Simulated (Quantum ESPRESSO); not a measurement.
# In2Te2, 1 layer: a series in biaxial strain, part 6 of 7

Aim: how the results for In2Te2, 1 layer change with biaxial strain.

Quantum ESPRESSO 7.5; plane-wave DFT, PBE, GBRV ultrasoft pseudopotentials.

So far. Step 6 (Bands along a path, -4 %): Along this path the valence top lies at Γ and the conduction bottom at M. Step 7 (Relaxing the ions, -3 %): The relaxation lowers the energy by 7 meV an atom.

## 9. Relaxing the ions, 3 %

m7.relax.in reads:

```
&control
  prefix = 'm7.relax'
  outdir = './out'
  pseudo_dir = './pseudo'
  nstep = 40
  forc_conv_thr = 0.0003
  calculation = 'relax'
  tstress = .true.
/
&system
  ibrav = 0
  nat = 4
  ntyp = 2
  ecutwfc = 50
  ecutrho = 250
  occupations = 'smearing'
  smearing = 'fd'
  degauss = 0.002
/
&electrons
  conv_thr = 1e-09
  mixing_beta = 0.4
  electron_maxstep = 120
  mixing_mode = 'plain'
/
&ions
/
ATOMIC_SPECIES
  Te  127.6000  te_pbe_v1.uspp.F.UPF
  In  114.8180  in_pbe_v1.4.uspp.F.UPF
CELL_PARAMETERS angstrom
  4.50808998273000 0.00000000000000 0.00000000000000
  -2.25404499188000 3.90412044806000 0.00000000000000
  0.00000000000000 0.00000000000000 20.29933350300000
ATOMIC_POSITIONS crystal
  Te  0.333333333300 0.666666666700 0.362087845600
  In  0.000000000000 0.000000000000 0.430525210500
  In  0.000000000000 0.000000000000 0.569474789500
  Te  0.333333333300 0.666666666700 0.637912154400
K_POINTS automatic
  12 12 1 0 0 0
```

On the command line:

```console
$ OMP_NUM_THREADS=1 mpirun -n 8 pw.x -nk 8 -in m7.relax.in > m7.relax.out
```

The log of the run:

```text
[banner, memory and clock lines left out]
Program PWSCF v.7.5 starts
[...]
Message from routine setup:
[...]
number of electrons       =        38.00
     number of Kohn-Sham states=           23
     kinetic-energy cutoff     =      50.0000  Ry
     charge density cutoff     =     250.0000  Ry
[...]
number of k points=    19  Fermi-Dirac smearing, width (Ry)=  0.0020
[...]
Dense  grid:   161077 G-vectors     FFT dimensions: (  45,  45, 200)
[...]
negative rho (up, down):  4.992E-04 0.000E+00
     Starting wfcs are   26 randomized atomic wfcs
[...]
negative rho (up, down):  4.488E-04 0.000E+00
[...]
estimated scf accuracy    <       3.93704112 Ry
[...]
negative rho (up, down):  4.872E-04 0.000E+00
[...]
estimated scf accuracy    <       0.06338941 Ry
[...]
negative rho (up, down):  5.167E-04 0.000E+00
[...]
estimated scf accuracy    <       0.02902195 Ry
[...]
negative rho (up, down):  5.303E-04 0.000E+00
[...]
estimated scf accuracy    <       0.00683945 Ry
[...]
negative rho (up, down):  5.390E-04 0.000E+00
[...]
estimated scf accuracy    <       0.00037044 Ry
[...]
negative rho (up, down):  5.439E-04 0.000E+00
[...]
estimated scf accuracy    <       0.00005966 Ry
[...]
negative rho (up, down):  5.471E-04 0.000E+00
[...]
estimated scf accuracy    <       0.00001555 Ry
[...]
negative rho (up, down):  5.485E-04 0.000E+00
[...]
estimated scf accuracy    <       0.00000216 Ry
[...]
negative rho (up, down):  5.497E-04 0.000E+00
[...]
estimated scf accuracy    <       0.00000011 Ry
[...]
negative rho (up, down):  5.504E-04 0.000E+00
[...]
estimated scf accuracy    <       0.00000001 Ry
[...]
negative rho (up, down):  5.509E-04 0.000E+00
[...]
estimated scf accuracy    <          1.2E-09 Ry
[...]
negative rho (up, down):  5.516E-04 0.000E+00
[...]
the Fermi energy is    -0.6258 ev
!    total energy              =    -320.05264037 Ry
     estimated scf accuracy    <          7.0E-11 Ry
     smearing contrib. (-TS)   =      -0.00000000 Ry
     internal energy E=F+TS    =    -320.05264037 Ry
[...]
one-electron contribution =    -919.46359317 Ry
     hartree contribution      =     474.10356495 Ry
     xc contribution           =    -104.27573575 Ry
     ewald contribution        =     229.58312361 Ry
     convergence has been achieved in  12 iterations
     negative rho (up, down):  5.516E-04 0.000E+00
[...]
Total force =     0.025956     Total SCF correction =     0.000019
[...]
negative rho (up, down):  5.516E-04 0.000E+00
[...]
negative rho (up, down):  5.495E-04 0.000E+00
[...]
negative rho (up, down):  5.470E-04 0.000E+00
[...]
estimated scf accuracy    <       0.00026440 Ry
[...]
negative rho (up, down):  5.467E-04 0.000E+00
[...]
estimated scf accuracy    <       0.00029953 Ry
[...]
negative rho (up, down):  5.467E-04 0.000E+00
[...]
estimated scf accuracy    <       0.00000273 Ry
[...]
negative rho (up, down):  5.464E-04 0.000E+00
[...]
estimated scf accuracy    <       0.00000129 Ry
[...]
negative rho (up, down):  5.463E-04 0.000E+00
[...]
estimated scf accuracy    <       0.00000002 Ry
[...]
negative rho (up, down):  5.462E-04 0.000E+00
[...]
estimated scf accuracy    <          3.4E-09 Ry
[...]
negative rho (up, down):  5.461E-04 0.000E+00
[...]
the Fermi energy is    -0.6142 ev
!    total energy              =    -320.05321937 Ry
     estimated scf accuracy    <          2.6E-10 Ry
     smearing contrib. (-TS)   =      -0.00000000 Ry
     internal energy E=F+TS    =    -320.05321937 Ry
[...]
one-electron contribution =    -919.12575832 Ry
     hartree contribution      =     473.93762567 Ry
     xc contribution           =    -104.28105222 Ry
     ewald contribution        =     229.41596550 Ry
     convergence has been achieved in   7 iterations
     negative rho (up, down):  5.461E-04 0.000E+00
[...]
Total force =     0.018817     Total SCF correction =     0.000032
[...]
negative rho (up, down):  5.461E-04 0.000E+00
[...]
negative rho (up, down):  5.447E-04 0.000E+00
[...]
negative rho (up, down):  5.420E-04 0.000E+00
[...]
estimated scf accuracy    <       0.00025609 Ry
[...]
negative rho (up, down):  5.417E-04 0.000E+00
[...]
estimated scf accuracy    <       0.00029113 Ry
[...]
negative rho (up, down):  5.417E-04 0.000E+00
[...]
estimated scf accuracy    <       0.00000349 Ry
[...]
negative rho (up, down):  5.414E-04 0.000E+00
[...]
estimated scf accuracy    <       0.00000159 Ry
[...]
negative rho (up, down):  5.413E-04 0.000E+00
[...]
estimated scf accuracy    <       0.00000002 Ry
[...]
negative rho (up, down):  5.412E-04 0.000E+00
[...]
estimated scf accuracy    <          3.4E-09 Ry
[...]
negative rho (up, down):  5.412E-04 0.000E+00
[...]
estimated scf accuracy    <          7.5E-10 Ry
[...]
negative rho (up, down):  5.412E-04 0.000E+00
[...]
estimated scf accuracy    <          6.7E-11 Ry
[...]
negative rho (up, down):  5.411E-04 0.000E+00
[...]
the Fermi energy is    -0.6102 ev
!    total energy              =    -320.05365072 Ry
     estimated scf accuracy    <          2.1E-11 Ry
     smearing contrib. (-TS)   =      -0.00000000 Ry
     internal energy E=F+TS    =    -320.05365072 Ry
[...]
one-electron contribution =    -919.04042607 Ry
     hartree contribution      =     473.89719372 Ry
     xc contribution           =    -104.28720718 Ry
     ewald contribution        =     229.37678880 Ry
     convergence has been achieved in   9 iterations
     negative rho (up, down):  5.411E-04 0.000E+00
[...]
Total force =     0.011791     Total SCF correction =     0.000021
[...]
negative rho (up, down):  5.411E-04 0.000E+00
[...]
negative rho (up, down):  5.409E-04 0.000E+00
[...]
negative rho (up, down):  5.377E-04 0.000E+00
[...]
estimated scf accuracy    <       0.00029799 Ry
[...]
negative rho (up, down):  5.375E-04 0.000E+00
[...]
estimated scf accuracy    <       0.00033274 Ry
[...]
negative rho (up, down):  5.375E-04 0.000E+00
[...]
estimated scf accuracy    <       0.00000458 Ry
[...]
negative rho (up, down):  5.372E-04 0.000E+00
[...]
estimated scf accuracy    <       0.00000256 Ry
[...]
negative rho (up, down):  5.371E-04 0.000E+00
[...]
estimated scf accuracy    <       0.00000003 Ry
[...]
negative rho (up, down):  5.370E-04 0.000E+00
[...]
estimated scf accuracy    <          1.5E-11 Ry
[...]
negative rho (up, down):  5.390E-04 0.000E+00
[...]
the Fermi energy is    -0.5972 ev
!    total energy              =    -320.05407606 Ry
     estimated scf accuracy    <          1.2E-12 Ry
     smearing contrib. (-TS)   =      -0.00000000 Ry
     internal energy E=F+TS    =    -320.05407606 Ry
[...]
one-electron contribution =    -921.88803139 Ry
     hartree contribution      =     475.32069479 Ry
     xc contribution           =    -104.30509030 Ry
     ewald contribution        =     230.81835083 Ry
     convergence has been achieved in   9 iterations
     negative rho (up, down):  5.390E-04 0.000E+00
[...]
Total force =     0.006807     Total SCF correction =     0.000002
[...]
negative rho (up, down):  5.390E-04 0.000E+00
[...]
negative rho (up, down):  5.404E-04 0.000E+00
[...]
negative rho (up, down):  5.415E-04 0.000E+00
[...]
estimated scf accuracy    <       0.00010994 Ry
[...]
negative rho (up, down):  5.420E-04 0.000E+00
[...]
estimated scf accuracy    <       0.00006020 Ry
[...]
negative rho (up, down):  5.424E-04 0.000E+00
[...]
estimated scf accuracy    <       0.00000135 Ry
[...]
negative rho (up, down):  5.427E-04 0.000E+00
[...]
estimated scf accuracy    <       0.00000033 Ry
[...]
negative rho (up, down):  5.429E-04 0.000E+00
[...]
estimated scf accuracy    <       0.00000001 Ry
[...]
negative rho (up, down):  5.430E-04 0.000E+00
[...]
estimated scf accuracy    <          1.2E-09 Ry
[...]
negative rho (up, down):  5.431E-04 0.000E+00
[...]
estimated scf accuracy    <          1.4E-10 Ry
[...]
negative rho (up, down):  5.432E-04 0.000E+00
[...]
estimated scf accuracy    <          2.4E-11 Ry
[...]
negative rho (up, down):  5.433E-04 0.000E+00
[...]
the Fermi energy is    -0.5954 ev
!    total energy              =    -320.05416585 Ry
     estimated scf accuracy    <          3.2E-12 Ry
     smearing contrib. (-TS)   =      -0.00000000 Ry
     internal energy E=F+TS    =    -320.05416585 Ry
[...]
one-electron contribution =    -924.25453045 Ry
     hartree contribution      =     476.50090160 Ry
     xc contribution           =    -104.30998041 Ry
     ewald contribution        =     232.00944341 Ry
     convergence has been achieved in   9 iterations
     negative rho (up, down):  5.433E-04 0.000E+00
[...]
Total force =     0.006325     Total SCF correction =     0.000011
[...]
negative rho (up, down):  5.433E-04 0.000E+00
[...]
negative rho (up, down):  5.467E-04 0.000E+00
[...]
negative rho (up, down):  5.496E-04 0.000E+00
[...]
estimated scf accuracy    <       0.00064454 Ry
[...]
negative rho (up, down):  5.509E-04 0.000E+00
[...]
estimated scf accuracy    <       0.00048988 Ry
[...]
negative rho (up, down):  5.514E-04 0.000E+00
[...]
estimated scf accuracy    <       0.00000502 Ry
[...]
negative rho (up, down):  5.523E-04 0.000E+00
[...]
estimated scf accuracy    <       0.00000473 Ry
[...]
negative rho (up, down):  5.528E-04 0.000E+00
[...]
estimated scf accuracy    <       0.00000024 Ry
[...]
negative rho (up, down):  5.532E-04 0.000E+00
[...]
estimated scf accuracy    <       0.00000002 Ry
[...]
negative rho (up, down):  5.534E-04 0.000E+00
[...]
estimated scf accuracy    <       0.00000002 Ry
[...]
negative rho (up, down):  5.535E-04 0.000E+00
[...]
estimated scf accuracy    <          1.6E-09 Ry
[...]
negative rho (up, down):  5.535E-04 0.000E+00
[...]
estimated scf accuracy    <          2.0E-11 Ry
[...]
negative rho (up, down):  5.536E-04 0.000E+00
[...]
estimated scf accuracy    <          1.6E-11 Ry
[...]
negative rho (up, down):  5.536E-04 0.000E+00
[...]
the Fermi energy is    -0.5947 ev
!    total energy              =    -320.05426774 Ry
     estimated scf accuracy    <          1.3E-12 Ry
     smearing contrib. (-TS)   =      -0.00000000 Ry
     internal energy E=F+TS    =    -320.05426774 Ry
[...]
one-electron contribution =    -928.57180538 Ry
     hartree contribution      =     478.65322006 Ry
     xc contribution           =    -104.31656776 Ry
     ewald contribution        =     234.18088534 Ry
     convergence has been achieved in  11 iterations
     negative rho (up, down):  5.536E-04 0.000E+00
[...]
Total force =     0.003335     Total SCF correction =     0.000006
[...]
negative rho (up, down):  5.536E-04 0.000E+00
[...]
negative rho (up, down):  5.541E-04 0.000E+00
[...]
negative rho (up, down):  5.554E-04 0.000E+00
[...]
estimated scf accuracy    <       0.00005079 Ry
[...]
negative rho (up, down):  5.559E-04 0.000E+00
[...]
estimated scf accuracy    <       0.00002735 Ry
[...]
negative rho (up, down):  5.562E-04 0.000E+00
[...]
estimated scf accuracy    <       0.00000027 Ry
[...]
negative rho (up, down):  5.565E-04 0.000E+00
[...]
estimated scf accuracy    <       0.00000011 Ry
[...]
negative rho (up, down):  5.567E-04 0.000E+00
[...]
estimated scf accuracy    <       0.00000002 Ry
[...]
negative rho (up, down):  5.568E-04 0.000E+00
[...]
estimated scf accuracy    <          6.0E-09 Ry
[...]
negative rho (up, down):  5.568E-04 0.000E+00
[...]
estimated scf accuracy    <          3.1E-10 Ry
[...]
negative rho (up, down):  5.569E-04 0.000E+00
[...]
estimated scf accuracy    <          1.0E-10 Ry
[...]
negative rho (up, down):  5.569E-04 0.000E+00
[...]
estimated scf accuracy    <          1.7E-11 Ry
[...]
negative rho (up, down):  5.569E-04 0.000E+00
[...]
the Fermi energy is    -0.5954 ev
!    total energy              =    -320.05428370 Ry
     estimated scf accuracy    <          4.3E-12 Ry
     smearing contrib. (-TS)   =      -0.00000000 Ry
     internal energy E=F+TS    =    -320.05428370 Ry
[...]
one-electron contribution =    -929.44925587 Ry
     hartree contribution      =     479.09028999 Ry
     xc contribution           =    -104.31653352 Ry
     ewald contribution        =     234.62121570 Ry
     convergence has been achieved in  10 iterations
     negative rho (up, down):  5.569E-04 0.000E+00
[...]
Total force =     0.001115     Total SCF correction =     0.000011
[...]
negative rho (up, down):  5.569E-04 0.000E+00
[...]
negative rho (up, down):  5.568E-04 0.000E+00
[...]
negative rho (up, down):  5.571E-04 0.000E+00
[...]
estimated scf accuracy    <       0.00000211 Ry
[...]
negative rho (up, down):  5.571E-04 0.000E+00
[...]
estimated scf accuracy    <       0.00000236 Ry
[...]
negative rho (up, down):  5.572E-04 0.000E+00
[...]
estimated scf accuracy    <       0.00000005 Ry
[...]
negative rho (up, down):  5.572E-04 0.000E+00
[...]
estimated scf accuracy    <       0.00000003 Ry
[...]
negative rho (up, down):  5.572E-04 0.000E+00
[...]
estimated scf accuracy    <          4.3E-10 Ry
[...]
negative rho (up, down):  5.572E-04 0.000E+00
[...]
estimated scf accuracy    <          2.8E-10 Ry
[...]
negative rho (up, down):  5.573E-04 0.000E+00
[...]
estimated scf accuracy    <          2.8E-11 Ry
[...]
negative rho (up, down):  5.573E-04 0.000E+00
[...]
the Fermi energy is    -0.5966 ev
!    total energy              =    -320.05428617 Ry
     estimated scf accuracy    <          4.5E-12 Ry
     smearing contrib. (-TS)   =      -0.00000000 Ry
     internal energy E=F+TS    =    -320.05428617 Ry
[...]
one-electron contribution =    -929.32193504 Ry
     hartree contribution      =     479.02657598 Ry
     xc contribution           =    -104.31544523 Ry
     ewald contribution        =     234.55651812 Ry
     convergence has been achieved in   8 iterations
     negative rho (up, down):  5.573E-04 0.000E+00
[...]
Total force =     0.000091     Total SCF correction =     0.000011
[...]
negative rho (up, down):  5.573E-04 0.000E+00
[...]
```

Run time: 4.1 min. Hardware: 8 MPI ranks of Arm Neoverse V1, shared host; peak memory 1.9 GiB; 32 min of CPU time.

Relaxation path:

| step | energy less that of the first step (eV) | largest force (eV/Å) |
| --- | --- | --- |
| 1 | 0.0000 | 0.3506 |
| 2 | -0.0079 | 0.2552 |
| 3 | -0.0137 | 0.1885 |
| 4 | -0.0176 | 0.1003 |
| 5 | -0.0185 | 0.0952 |
| 6 | -0.0195 | 0.1203 |
| 7 | -0.0208 | 0.1150 |
| 8 | -0.0221 | 0.0566 |
| 9 | -0.0224 | 0.0164 |
| 10 | -0.0224 | 0.0016 |

The atoms that moved most (Å):

| atom | dx | dy | dz | length |
| --- | --- | --- | --- | --- |
| Te1 | 0.000 | 0.000 | 0.066 | 0.066 |
| Te4 | 0.000 | 0.000 | -0.066 | 0.066 |

The relaxed structure:

```xyz
4
Lattice="4.5081 0.0000 0.0000 -2.2540 3.9041 0.0000 0.0000 0.0000 20.2993" Properties=species:S:1:pos:R:3
Te    0.0000    2.6027    7.4158
In    0.0000    0.0000    8.7344
In    0.0000    0.0000   11.5650
Te    0.0000    2.6027   12.8835
```

The relaxation lowers the energy by 6 meV an atom.

Numbers from this step:

```
free energy  : -4354.5604 eV
Fermi energy : -0.5966 eV
```

## 10. Ground state, 3 %

m7.scf.in reads:

```
&control
  prefix = 'm7.scf'
  outdir = './out'
  pseudo_dir = './pseudo'
  calculation = 'scf'
  tprnfor = .true.
/
&system
  ibrav = 0
  nat = 4
  ntyp = 2
  ecutwfc = 40
  ecutrho = 200
  occupations = 'smearing'
  smearing = 'fd'
  degauss = 0.002
  nbnd = 23
/
&electrons
  conv_thr = 1e-09
  mixing_beta = 0.4
  electron_maxstep = 120
  mixing_mode = 'plain'
/
ATOMIC_SPECIES
  Te  127.6000  te_pbe_v1.uspp.F.UPF
  In  114.8180  in_pbe_v1.4.uspp.F.UPF
CELL_PARAMETERS angstrom
  4.50808998273000 0.00000000000000 0.00000000000000
  -2.25404499188000 3.90412044806000 0.00000000000000
  0.00000000000000 0.00000000000000 20.29933350300000
ATOMIC_POSITIONS crystal
  Te  0.333333333300 0.666666666700 0.365324677200
  In  0.000000000000 0.000000000000 0.430279097200
  In  0.000000000000 0.000000000000 0.569720902800
  Te  0.333333333300 0.666666666700 0.634675322800
K_POINTS automatic
  12 12 1 0 0 0
```

On the command line:

```console
$ OMP_NUM_THREADS=1 mpirun -n 8 pw.x -nk 8 -in m7.scf.in > m7.scf.out
```

The log of the run:

```text
[banner, memory and clock lines left out]
Program PWSCF v.7.5 starts
[...]
Message from routine setup:
[...]
number of electrons       =        38.00
     number of Kohn-Sham states=           23
     kinetic-energy cutoff     =      40.0000  Ry
     charge density cutoff     =     200.0000  Ry
[...]
number of k points=    19  Fermi-Dirac smearing, width (Ry)=  0.0020
[...]
Dense  grid:   115079 G-vectors     FFT dimensions: (  40,  40, 180)
[...]
negative rho (up, down):  3.143E-04 0.000E+00
     Starting wfcs are   26 randomized atomic wfcs
[...]
negative rho (up, down):  1.820E-04 0.000E+00
[...]
estimated scf accuracy    <       3.90548210 Ry
[...]
negative rho (up, down):  1.409E-04 0.000E+00
[...]
estimated scf accuracy    <       0.04757885 Ry
[...]
negative rho (up, down):  1.282E-04 0.000E+00
[...]
estimated scf accuracy    <       0.01700889 Ry
[...]
negative rho (up, down):  2.000E-04 0.000E+00
[...]
estimated scf accuracy    <       0.00486445 Ry
[...]
negative rho (up, down):  1.400E-04 0.000E+00
[...]
estimated scf accuracy    <       0.00043913 Ry
[...]
negative rho (up, down):  1.306E-04 0.000E+00
[...]
estimated scf accuracy    <       0.00006772 Ry
[...]
negative rho (up, down):  1.174E-04 0.000E+00
[...]
estimated scf accuracy    <       0.00002488 Ry
[...]
negative rho (up, down):  1.133E-04 0.000E+00
[...]
estimated scf accuracy    <       0.00000367 Ry
[...]
negative rho (up, down):  1.113E-04 0.000E+00
[...]
estimated scf accuracy    <       0.00000008 Ry
[...]
negative rho (up, down):  1.106E-04 0.000E+00
[...]
estimated scf accuracy    <       0.00000001 Ry
[...]
negative rho (up, down):  1.103E-04 0.000E+00
[...]
estimated scf accuracy    <          5.8E-09 Ry
[...]
negative rho (up, down):  1.102E-04 0.000E+00
[...]
the Fermi energy is    -0.5960 ev
!    total energy              =    -320.04686033 Ry
     estimated scf accuracy    <          7.7E-10 Ry
     smearing contrib. (-TS)   =      -0.00000000 Ry
     internal energy E=F+TS    =    -320.04686033 Ry
[...]
one-electron contribution =    -929.30971556 Ry
     hartree contribution      =     479.01971760 Ry
     xc contribution           =    -104.31338042 Ry
     ewald contribution        =     234.55651805 Ry
     convergence has been achieved in  12 iterations
     negative rho (up, down):  1.102E-04 0.000E+00
[...]
Total force =     0.000108     Total SCF correction =     0.000196
[...]
```

Run time: 22 s. Hardware: 8 MPI ranks; peak memory 1.1 GiB.

Numbers from this step:

| Item | Value |
| --- | --- |
| free energy | -4354.4594 eV |
| Fermi energy | -0.596 eV |
| valence top, on the run's zero | -1.069 eV |
| conduction bottom, on the run's zero | -0.1952 eV |
| gap by band count | 0.8733 eV |

[end of part 6 of 7]

[Logs are printed without paths, hosts, clocks, repeated set-up lines and the standing remarks that a program may print on its own settings, such as how far it seeks lower states.]

[Hosts, paths, dates, database ids (printed as entryN), source tags and the programs' standing remarks are cut or masked in the printed files.]

[Maps of the electrostatic potential energy from the unnamed code leave out the sawtooth potential of an applied field or a dipole correction, so their vacuum need not be flat; planar profiles and work functions include it.]
